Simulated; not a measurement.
Entries from a set of simulations; values are calculated unless marked as measured.

```xyz
10
Lattice="3.889 0.000 0.000 0.000 3.889 0.000 0.000 0.000 29.000" Properties=species:S:1:pos:R:3 subject="Converging the field response of a LiBr (001) film" method="plane-wave DFT, PBE, built-in PAW (and 3 further levels or steps)" program="unnamed code" settings_of_one_run="compound LiBr, prototype rocksalt, face (001), units 5, setting first choice" cost="20 runs, 3 min in all on 4 threads of Arm Neoverse V2, shared host (the runs of this entry)" notes="The program’s warnings: xc potential rough in thin density. The film is symmetric and its atoms are held, so the dipole is the electronic response to the field alone. Times of a few seconds on a shared host rank the settings only roughly." equivalent_conductor_thickness_first_choice="10.11 Å" equivalent_conductor_thickness_cutoff_600_ev="10.11 Å" equivalent_conductor_thickness_mesh_1x1="10.73 Å" equivalent_conductor_thickness_mesh_2x2="10.25 Å" equivalent_conductor_thickness_vacuum_26_a="10.11 Å" equivalent_conductor_thickness_lda_dft_paw_420_ev="10.19 Å"
Li    1.945    1.945    9.000
Br    0.000    0.000    9.000
Li    0.000    0.000   11.750
Br    1.945    1.945   11.750
Li    1.945    1.945   14.500
Br    0.000    0.000   14.500
Li    0.000    0.000   17.250
Br    1.945    1.945   17.250
Li    1.945    1.945   20.000
Br    0.000    0.000   20.000
```

[Logs are printed without paths, hosts, clocks, repeated set-up lines and the standing remarks that a program may print on its own settings, such as how far it seeks lower states.]

[Hosts, paths, dates, database ids (printed as entryN), source tags and the programs' standing remarks are cut or masked in the printed files.]

[Maps of the electrostatic potential energy from the program leave out the sawtooth potential of an applied field or a dipole correction, so their vacuum need not be flat; planar profiles and work functions include it.]
